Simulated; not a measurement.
Two systems, one method.

**A.** black phosphorene bilayer, AB.

The cell holds 8 atoms: 8 P. Its edges and angles: a = 4.320 Å, b = 3.306 Å, c = 25.238 Å, α = 90.0°, β = 90.0°, γ = 90.0°. Regions: layer 1: black phosphorene, 4 atoms (4 P); layer 2: black phosphorene, 4 atoms (4 P). Vacuum lies along c.

```xyz
8
Lattice="4.3201 0.0000 0.0000 0.0000 3.3062 0.0000 0.0000 0.0000 25.2381" Properties=species:S:1:pos:R:3
P     0.3431    0.0000    9.0000
P     1.8261    1.6531    9.0005
P     3.9892    0.0000   11.1446
P     2.4998    1.6531   11.1452
P     0.3309    1.6531   14.0936
P     1.8203    0.0000   14.0929
P     3.9770    1.6531   16.2381
P     2.4940    0.0000   16.2376
```

Computed with an electronic-structure code: plane-wave DFT, PBE-D3(BJ), built-in PAW. Settings: cutoff 420 eV, 10×14×1 k-mesh, smearing width 0.02585 eV, 2 layers, stack black phosphorene bilayer (AB), field -0.3 V/Å, PAW set soft 2. Semilocal functionals give gaps that are too small, and excitons are not included.

**B.** 1T-SnSSe 4 layers, AA.

The cell holds 12 atoms: 4 Se, 4 Sn and 4 S. Cell: a = 3.752 Å, b = 3.752 Å, c = 38.816 Å, α = 90.0°, β = 90.0°, γ = 120.0°. Regions: layer 1: 1T-SnSSe, 3 atoms (1 Se, 1 Sn and 1 S); layer 2: 1T-SnSSe, 3 atoms (1 Se, 1 Sn and 1 S); layer 3: 1T-SnSSe, 3 atoms (1 Se, 1 Sn and 1 S); layer 4: 1T-SnSSe, 3 atoms (1 Se, 1 Sn and 1 S). Vacuum lies along c.

```xyz
12
Lattice="3.7521 0.0000 0.0000 -1.8761 3.2494 0.0000 0.0000 0.0000 38.8161" Properties=species:S:1:pos:R:3
Se    1.8761    1.0831    9.0000
Sn    0.0000    0.0000   10.6171
S     0.0000    2.1663   12.0779
Se    1.8761    1.0831   14.9149
Sn    0.0000    0.0000   16.5286
S     0.0000    2.1663   17.9887
Se    1.8761    1.0831   20.8306
Sn    0.0000    0.0000   22.4443
S     0.0000    2.1663   23.9045
Se    1.8761    1.0831   26.7397
Sn    0.0000    0.0000   28.3555
S     0.0000    2.1663   29.8161
```

Method: plane-wave DFT, PBE-D3(BJ), built-in PAW. Settings: cutoff 420 eV, 12×12×1 k-mesh, smearing width 0.02585 eV, 4 layers, stack 4-layer 1T-SnSSe (AA), field 0.3 V/Å, PAW set soft 2. Spin-orbit coupling is left out, which matters for the bands of elements this heavy.

Which has the larger gap on the path, and by how much?

A larger difference of electronegativity makes bonds more ionic and tends to widen the gap: it is 0.6 in B and 0.0 in A. B: 0.110 eV, against 0.0764 eV for A. The difference is 0.0336 eV, a factor of 1.4.

For A:

The electronic bands at the labelled points (eV, zero at the Fermi level of the run, which the smearing sets inside the gap):

| point | band 17 | band 18 | band 19 | band 20 | band 21 | band 22 | band 23 | band 24 |
| --- | --- | --- | --- | --- | --- | --- | --- | --- |
| Γ | -2.33 | -2.28 | -1.04 | -0.04 | 0.04 | 0.72 | 0.75 | 1.05 |
| halfway | -2.48 | -1.47 | -1.10 | -0.96 | 0.85 | 1.32 | 1.41 | 1.52 |
| X | -1.54 | -1.48 | -1.23 | -1.22 | 1.37 | 1.42 | 1.50 | 1.56 |
| halfway | -2.40 | -2.36 | -1.75 | -1.70 | 1.97 | 2.00 | 2.60 | 2.67 |
| S | -2.17 | -2.17 | -2.04 | -2.03 | 1.81 | 1.81 | 1.95 | 1.95 |
| halfway | -2.48 | -2.21 | -1.85 | -1.40 | 1.17 | 1.21 | 1.71 | 1.84 |
| Γ | -2.33 | -2.28 | -1.04 | -0.04 | 0.04 | 0.72 | 0.75 | 1.05 |
| halfway | -2.56 | -2.04 | -1.22 | -0.99 | 0.41 | 0.55 | 1.02 | 1.53 |
| Y | -2.84 | -2.84 | -2.45 | -2.45 | 0.68 | 0.68 | 0.81 | 0.81 |
| halfway | -2.42 | -2.42 | -1.88 | -1.88 | 1.21 | 1.21 | 1.52 | 1.52 |
| S | -2.17 | -2.17 | -2.04 | -2.03 | 1.81 | 1.81 | 1.95 | 1.95 |

For B:

| point | band 69 | band 70 | band 71 | band 72 | band 73 | band 74 | band 75 | band 76 |
| --- | --- | --- | --- | --- | --- | --- | --- | --- |
| Γ | -0.39 | -0.39 | -0.07 | -0.07 | 0.65 | 1.27 | 1.73 | 2.21 |
| halfway | -0.89 | -0.58 | -0.52 | -0.22 | 0.91 | 1.30 | 1.64 | 2.06 |
| M | -1.14 | -0.87 | -0.82 | -0.44 | 0.04 | 0.44 | 0.75 | 1.07 |
| halfway | -1.28 | -1.18 | -0.84 | -0.67 | 0.75 | 1.08 | 1.40 | 1.72 |
| K | -1.30 | -1.19 | -0.77 | -0.69 | 0.77 | 1.25 | 1.67 | 2.19 |
| halfway | -1.13 | -0.88 | -0.66 | -0.39 | 1.32 | 1.59 | 1.90 | 2.26 |
| Γ | -0.39 | -0.39 | -0.07 | -0.07 | 0.65 | 1.27 | 1.73 | 2.21 |

Wall times in the study that this comes from, which may hold more runs than are used here (PBE-D3(BJ), cutoff 420 eV), on shared hosts:

| run | formula | atoms | k-mesh | hardware | runs | wall time |
| --- | --- | --- | --- | --- | --- | --- |
| cell relaxation | SnSeS | 12 | 12×12×1 | 4 threads of Intel Xeon at 2.50GHz (Skylake/Cascade Lake) | 1 | 25 min |
| SCF, bands and DOS | SnSeS | 12 | 12×12×1 | 4 threads of Intel Xeon at 2.50GHz (Skylake/Cascade Lake) | 1 | 94 s |
| SCF and bands | SnSeS | 12 | 12×12×1 | 4 threads of Intel Xeon at 2.50GHz (Skylake/Cascade Lake) | 4 | 93 s to 1.9 min each |
| cell relaxation | P | 8 | 8×10×1 | 2 threads of Intel Xeon at 2.50GHz (Skylake/Cascade Lake) | 1 | 8.6 min |
| SCF, bands and DOS | P | 8 | 10×14×1 | 2 threads of Intel Xeon at 2.50GHz (Skylake/Cascade Lake) | 1 | 90 s |
| SCF and bands | P | 8 | 10×14×1 | 2 threads of Intel Xeon at 2.50GHz (Skylake/Cascade Lake) | 10 | 88 to 98 s each |

[Logs are printed without paths, hosts, clocks, repeated set-up lines and the standing remarks that a program may print on its own settings, such as how far it seeks lower states.]

[Hosts, paths, dates, database ids (printed as entryN), source tags and the programs' standing remarks are cut or masked in the printed files.]

[Maps of the electrostatic potential energy from the program leave out the sawtooth potential of an applied field or a dipole correction, so their vacuum need not be flat; planar profiles and work functions include it.]
